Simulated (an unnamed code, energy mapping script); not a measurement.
# Spin model of TiBr2 in the CdI2 structure from collinear orders, part 2 of 2

Aim: the exchange couplings of TiBr2 in the CdI2 structure from the energies of a few collinear orders, and the ordering temperature that they give.

PBE0; plane waves, collinear spin, no spin–orbit coupling.

So far. Step 2 (Order 1: parallel, cell A of 6 atoms): The run ends ferromagnetic. Step 3 (Order 2: compensated +−, cell A of 6 atoms): The run ends antiferromagnetic, 24.48 meV a magnetic atom below the parallel order of its cell.

## Step 4: Run 3 (parallel; cell B, 6 atoms)

A new cell needs its own zero of energy.

This run holds the same structure in another cell (b 6.149 → 3.921 Å, c 6.791 → 12.297 Å, γ 90.0 → 120.0°).

File input.yaml:

```yaml
crystal:
  lattice:
    - [3.920974148, 0.0, 0.0]
    - [-1.960487074, 3.39566322, 0.0]
    - [0.0, 0.0, 12.297012526]
  atoms:
    - { symbol: Ti, position: [0.0, 0.0, 0.0], spin: 1.0 }
    - { symbol: Ti, position: [0.0, 0.0, 0.5], spin: 1.0 }
    - { symbol: Br, position: [0.333333333, 0.666666667, 0.123075724] }
    - { symbol: Br, position: [0.333333333, 0.666666667, 0.623075724] }
    - { symbol: Br, position: [0.666666667, 0.333333333, 0.376924276] }
    - { symbol: Br, position: [0.666666667, 0.333333333, 0.876924276] }
magnetization:
  spin_polarized: true
kpoints:
  mp_grid: { grid: [7, 7, 2] }
hamiltonian:
  xc: pbe0
scf:
  occupations: { method: fermi_dirac, width: 0.05 }
output:
  eigenvalues: true
```

The run is started by

```sh
$ dft run input.yaml --threads 4 --pin off --max-ram 8192MiB --backend cpu --events-out ev --progress --plain --runs-dir out
```

Numbers of over 12 decimals in the logs are rounded to 6 here.

The log of the run:

```text
[...]
Crystal: 6 atoms, lattice volume = 163.726 Å³
Basis set: ecut = 420 eV, 3257 PW (Γ)
Bands: 33, of which v1, the nominal top of the filled ones, is band 26 counted from 1 (25 counted from 0)
Symmetry: 24 space group operations
[...]
k-points: 16 of 98
[...]
Starting moments: Σ|m| = 2 μB on 2 of 6 sites
[...]
--- Band table (eV; the first three rows and the last of 32) ---
  k-point 0 ↑: bands = [... 22 lower, 2.2679, 2.6078, 4.3323, 4.3323, 4.3452, 4.3452, 8.4097, 8.4519, ... 3 higher]
  k-point 1 ↑: bands = [... 22 lower, 2.2020, 2.2020, 4.3388, 4.3388, 4.3388, 4.3388, 8.4298, 8.4298, ... 3 higher]
  k-point 2 ↑: bands = [... 22 lower, 2.0076, 2.4751, 4.4097, 4.4237, 4.5615, 4.5666, 8.5891, 8.6348, ... 3 higher]
  k-point 15 ↓: bands = [... 22 lower, 1.4829, 1.4829, 9.4221, 9.4221, 10.1444, 10.1444, 10.4786, 10.4786, ... 3 higher]
[key lines of the parts left out:]
Magnetization: 4.0000 μB (28.0000 up, 24.0000 down)
Free energy (F): -16146.867084 eV
Fermi energy:    6.854732 eV
```

Run time: 2.1 min. Hardware: 4 threads of Arm Neoverse V2, shared host; peak memory 3.4 GiB.

The run ends ferromagnetic. For each magnetic atom its energy differs from the parallel run of the first cell by -0.04 meV, an error that one common reference would have brought in.

## Step 5: Compensated +− start in cell B (6 atoms)

This order reverses 0 of the 6 neighbours at 3.92 Å and 2 of the 2 neighbours at 6.15 Å, counted for an average magnetic atom.

Changes to input.yaml since step 4:

```diff
@@ -7,3 +7,3 @@
     - { symbol: Ti, position: [0.0, 0.0, 0.0], spin: 1.0 }
-    - { symbol: Ti, position: [0.0, 0.0, 0.5], spin: 1.0 }
+    - { symbol: Ti, position: [0.0, 0.0, 0.5], spin: -1.0 }
     - { symbol: Br, position: [0.333333333, 0.666666667, 0.123075724] }
```

The log of the run:

```text
[...]
Crystal: 6 atoms, lattice volume = 163.726 Å³
Basis set: ecut = 420 eV, 3257 PW (Γ)
Bands: 33, of which v1, the nominal top of the filled ones, is band 26 counted from 1 (25 counted from 0)
Symmetry: 12 space group operations
[...]
k-points: 16 of 98
[...]
Starting moments: Σ|m| = 2 μB on 2 of 6 sites
[...]
--- Band table (eV; the first three rows and the last of 32) ---
  k-point 0 ↑: bands = [... 22 lower, 2.2859, 2.5932, 4.3387, 4.3387, 8.4302, 9.1888, 9.5467, 9.8082, ... 3 higher]
  k-point 1 ↑: bands = [... 22 lower, 2.2329, 2.2329, 4.3388, 4.3388, 8.4301, 9.1992, 9.8336, 9.8336, ... 3 higher]
  k-point 2 ↑: bands = [... 22 lower, 2.0890, 2.4699, 4.4167, 4.5640, 8.6134, 9.2935, 9.5221, 9.7811, ... 3 higher]
  k-point 15 ↓: bands = [... 22 lower, 1.4414, 1.4499, 4.9828, 5.0593, 8.6426, 9.4180, 9.6975, 10.0739, ... 3 higher]
[key lines of the parts left out:]
Magnetization: 0.0000 μB (26.0000 up, 26.0000 down)
Free energy (F): -16146.866941 eV
Fermi energy:    6.856233 eV
```

The job ended after 2.5 min (4 threads; peak memory 3.4 GiB).

The run ends antiferromagnetic, 0.07 meV a magnetic atom above the parallel order of its cell.

## Step 6: Mapping onto a Heisenberg model

Each energy difference is a sum of couplings weighted by the pairs that the order reverses. A few near shells are fitted to the differences by least squares. Energies are those extrapolated to zero occupation width, not the free energies F.

Energies from the parallel order of the same cell:

```
                   order  atoms  energy (meV a magnetic atom)  moments (μB)  moments kept as typed  opposed neighbours at 3.92, 6.15 Å
      parallel in cell A      6                          0.00          1.64                    yes                                0, 0
compensated +− in cell A      6                        -24.48          1.62                    yes                                4, 0
      parallel in cell B      6                          0.00          1.64                    yes                                0, 0
compensated +− in cell B      6                          0.07          1.64                    yes                                0, 2
```

Fitted to E = −Σ J e·e over ordered pairs of unit vectors (J > 0 favours parallel moments):

```
 pair  distance (Å)  neighbours  J (meV)
Ti–Ti          3.92           6    -3.06
Ti–Ti          6.15           2   0.0178
```

These orders cannot tell some unfitted shells from fitted ones: the value at 3.92 Å holds J(3.92) + J(6.79) + 2 J(7.29) and the value at 6.15 Å holds J(6.15) + 6 J(7.29); other unfitted shells add to the values wholly or in part. No temperature is drawn.

Limits of this fit: open shells started apart.

## Step 7: Comparison

The first set of orders, under PBE+U (3 eV), took 2.3 min of CPU time summed over its finished orders (seed run apart), these 53 min.

```
        quantity  this set  first set
J at 3.92 Å, meV     -3.06      -2.27
J at 6.15 Å, meV    0.0178     0.0163
```

The coupling that led in the first set goes from -2.27 to -3.06 meV.

## Step 8: Outcome

```yaml
lowest_order_tried: compensated +− in cell A
largest_fitted_value_a_combination_of_shells_ti_ti_at_3p92_a: -3.06 meV
```

Of the orders tried, TiBr2 in the CdI2 structure prefers the order “compensated +− in cell A” under PBE0, with 4 of 6 neighbours at 3.92 Å and 0 of 2 neighbours at 6.15 Å opposed. Orders that were not tried, spirals among them, may lie lower. The coupling at 3.92 Å is 1.3 times that of the first set, at 23 times the CPU time. The largest fitted value is -3.1 meV, at 3.92 Å. It is a combination of shells that these orders cannot split, so neither its size nor its sign can be laid on that pair alone. The orders also reverse pairs at 6.79 and 7.29 Å, which are not fitted, so the fitted values hold their part too. No fitted order reverses the pairs at 7.84 Å, so their coupling is unknown and is set to zero in the model. 2 energy differences fix 2 couplings with none to spare, so the fit tests nothing. In the fitted orders moments change by up to 1.7 % against the parallel run of the same cell, so their size stays put. With a near shell that the orders cannot separate, no temperature is given. The fit is in doubt: open shells started apart. The couplings are then rough, the small ones most of all. The cell was built from a prototype and relaxed; a distortion that needs a larger cell, or another structure that the compound may prefer, is not captured.

[Logs and program files are shortened in this print: banners, set-up blocks, solver, clock and traceback lines can be left out without a mark of their own.]

[Logs are printed without paths, hosts, clocks, repeated set-up lines and the standing remarks that a program may print on its own settings, such as how far it seeks lower states.]

[Hosts, paths, dates, database ids (printed as entryN), source tags and the programs' standing remarks are cut or masked in the printed files.]

[Where a cell is said to come from a database of computed structures, the database is the Materials Project.]
